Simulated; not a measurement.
# The 1T-SrClI bilayer (AA) under a gate, part 2 of 2

Wanted: Fermi level and gate voltage of the 1T-SrClI bilayer (AA) as it is charged.

Plane-wave DFT, PBE-D3(BJ), built-in PAW.

So far. Step 9 (Gated layer, added electrons 2×10¹³ per cm²): Against the uncharged case this takes +3.29 V.

### 10. Gated layer, added electrons 6×10¹³ per cm² (continued)

The density of states has structure finer than the step of the table below, so its rows give means over 0.2 eV, whole bins alone (the curve runs from -3 to 1.6 eV). Peaks (eV: height): 0.37: 4.49, 0.68: 5.75, 1.20: 11.3, 1.29: 11.6, 1.48: 9.37.

The density of states by energy, zero at the Fermi level; means over each step:

| energy (eV) | density of states (states/eV a cell) |
| --- | --- |
| -0.4 | 0 |
| -0.2 | 0.199 |
| 0.0 | 0.551 |
| 0.2 | 2.69 |
| 0.4 | 3.20 |
| 0.6 | 3.37 |
| 0.8 | 3.16 |
| 1.0 | 2.63 |
| 1.2 | 8.14 |
| 1.4 | 7.01 |

Against the uncharged case this takes +5.81 V.

### 11. The series together

This step: plane-wave DFT, PBE-D3(BJ), built-in PAW; charging by gates.

The potential behind each gate is read from every run and counted from the uncharged case.

Voltage on the gate against the layer's Fermi level, from the uncharged case. Gate voltage against added electrons:

| added electrons (10¹³ per cm²) | gate voltage (V) |
| --- | --- |
| -11.00 | -12.5 |
| -7.00 | -9.00 |
| -4.00 | -6.21 |
| -2.00 | -4.26 |
| -1.00 | -3.02 |
| 0.00 | 0 |
| 2.00 | 3.29 |
| 6.00 | 5.81 |

Charge step over voltage step between neighbouring densities. Total capacitance against added electrons:

| added electrons (10¹³ per cm²) | total capacitance (µF/cm²) |
| --- | --- |
| -9.00 | 1.84 |
| -5.50 | 1.72 |
| -3.00 | 1.64 |
| -1.50 | 1.30 |
| -0.50 | 0.530 |
| 1.00 | 0.975 |
| 4.00 | 2.54 |

Work function of the face away from the gate. The work function of the far face by added electrons:

| added electrons (1e13 /cm²) | work function of the far face (eV) |
| --- | --- |
| -11.00 | 6.89 |
| -7.00 | 6.90 |
| -4.00 | 6.90 |
| -2.00 | 6.89 |
| -1.00 | 6.86 |
| 0.00 | 5.12 |
| 2.00 | 3.46 |
| 6.00 | 3.57 |

By hand: 10¹³ electrons per cm² are 0.001 e/Å², which by Gauss's law end a field of 0.181 V/Å. At 11×10¹³ holes per cm² the field towards a gate is 1.990 V/Å, which over the 5 Å from the outer atoms would drop 9.95 V; the run needs 12.48 V.

### 12. Varying the input: scf.algorithm = "density_mixing"

This step: plane-wave DFT, PBE-D3(BJ), built-in PAW.

A run with a changed input: it repeats the earlier run at -1 × 10¹³ added electrons per cm² with scf.algorithm to density_mixing.

Contents of input.yaml:

```yaml
crystal:
  lattice:
    - [4.5450412557, 0.0, 0.0]
    - [-2.2725206279, 3.9361211887, 0.0]
    - [0.0, 0.0, 50.0108918145]
  atoms:
    - { symbol: I, position: [0.6666666667, 0.3333333333, 0.4049117955] }
    - { symbol: Sr, position: [0.0, 0.0, 0.443515512] }
    - { symbol: Cl, position: [0.3333333333, 0.6666666667, 0.4693664196] }
    - { symbol: I, position: [0.6666666667, 0.3333333333, 0.530350048] }
    - { symbol: Sr, position: [0.0, 0.0, 0.5688800307] }
    - { symbol: Cl, position: [0.3333333333, 0.6666666667, 0.5950882045] }
  periodic: [true, true, false]
  symmetry: { detect: true }
total_charge: 0.01789
kpoints:
  mp_grid: { grid: [30, 30, 1] }
hamiltonian:
  xc: pbe
  dispersion: d3bj
scf:
  occupations: { method: fermi_dirac, width: 0.05 }
  convergence: { dr2_threshold: 1.0e-10 }
  algorithm: density_mixing
output:
  forces: true
  eigenvalues: true
  write_potential: true
  write_density: true
  volumetric_format: npy
external_charges:
  - { charge: 0, barrier: 10, axis: 3, height: 33.261, sigma: 0.25 }
  - { charge: -0.01789, axis: 3, height: 34.761, sigma: 0.5 }
```

Launch:

```sh
dft run input.yaml --threads 4 --pin off --max-ram 12288MiB --backend cpu --events-out ev --progress --plain --runs-dir out
```

Run time: 3.3 min. Hardware: 4 threads of Arm Neoverse V1, shared host; peak memory 2.7 GiB.

This step gave:

```yaml
energy_at_zero_smearing: -24286.7428 eV
potential_beyond_the_upper_barrier_and_gate_less_the_barrier_from_the_fermi_level: 6.700 eV
```

Force by atom:

| atom | x (eV/Å) | y (eV/Å) | z (eV/Å) | size |
| --- | --- | --- | --- | --- |
| I1 | 0.000 | 0.000 | -0.055 | 0.055 |
| Sr2 | 0.000 | 0.000 | 0.120 | 0.120 |
| Cl3 | 0.000 | 0.000 | -0.064 | 0.064 |
| I4 | 0.000 | 0.000 | -0.046 | 0.046 |
| Sr5 | 0.000 | 0.000 | 0.109 | 0.109 |
| Cl6 | 0.000 | 0.000 | -0.066 | 0.066 |

| quantity | this run | earlier run | difference |
| --- | --- | --- | --- |
| potential beyond the upper barrier and gate, less the barrier, from the Fermi level (eV) | 6.700 | 6.700 | 0 |

Nothing in the table moves by 0.01 in its unit.

### 13. The same run with other settings: scf.n_extra_bands = 32

Another changed input: it repeats the earlier run at -1 × 10¹³ added electrons per cm² with scf.n_extra_bands to 32.

input.yaml: that of step 12 with these lines changed.

```diff
@@ -23,3 +23,3 @@
   convergence: { dr2_threshold: 1.0e-10 }
-  algorithm: density_mixing
+  n_extra_bands: 32
 output:
```

The job ended after 6.8 min (4 threads; peak memory 4.3 GiB; 27 min of CPU time).

Force by atom:

| atom | x (eV/Å) | y (eV/Å) | z (eV/Å) | size |
| --- | --- | --- | --- | --- |
| I1 | 0.000 | 0.000 | -0.055 | 0.055 |
| Sr2 | 0.000 | 0.000 | 0.120 | 0.120 |
| Cl3 | 0.000 | 0.000 | -0.064 | 0.064 |
| I4 | 0.000 | 0.000 | -0.046 | 0.046 |
| Sr5 | 0.000 | 0.000 | 0.109 | 0.109 |
| Cl6 | 0.000 | 0.000 | -0.066 | 0.066 |

| quantity | this run | earlier run | difference |
| --- | --- | --- | --- |
| potential beyond the upper barrier and gate, less the barrier, from the Fermi level (eV) | 6.700 | 6.700 | 0 |

Nothing in the table moves by 0.01 in its unit. The run took 15 SCF cycles against 13.

### 14. Outcome

| Item | Value |
| --- | --- |
| gap with uncharged gates | 3.64 eV |
| gate voltage at 11×10¹³ holes per cm² | -12.48 V |
| gate voltage at 6×10¹³ electrons per cm² | +5.81 V |
| total capacitance near 9×10¹³ holes per cm² | 1.84 µF/cm² |

Putting 11×10¹³ holes per cm² on the layer takes -12.48 V on the gate; how far the Fermi level moves against the bands is taken for single layers without spin and with an even electron count alone. Between the first holes and the first electrons the voltage runs over 6.31 V: the drop across the plates for that charge, plus the way of the Fermi level through the region of the 3.64 eV gap. The zero of the voltage lies where the smearing puts the uncharged Fermi level. Plates 5 Å apart would give 1.77 µF/cm² in vacuum; the computed total runs from 0.53 to 2.54 µF/cm². A value over that of the plates means that the screening charge has its centre outside the outer atoms; a low density of states works the other way. Few carriers sample few k-points, so the slopes at the lowest densities depend on the mesh and on the temperature. The gates are charged sheets behind model barriers, not atoms. Spin-orbit coupling is left out, which matters for the bands of elements this heavy.

[Logs are printed without paths, hosts, clocks, repeated set-up lines and the standing remarks that a program may print on its own settings, such as how far it seeks lower states.]

[Hosts, paths, dates, database ids (printed as entryN), source tags and the programs' standing remarks are cut or masked in the printed files.]

[Maps of the electrostatic potential energy from the program leave out the sawtooth potential of an applied field or a dipole correction, so their vacuum need not be flat; planar profiles and work functions include it.]

[The density of states shown here was stored with 400 of the rows of the run's finer table, so its peaks can read low, often by over a quarter, or be missed, and its means over a window can be off by a tenth or more.]
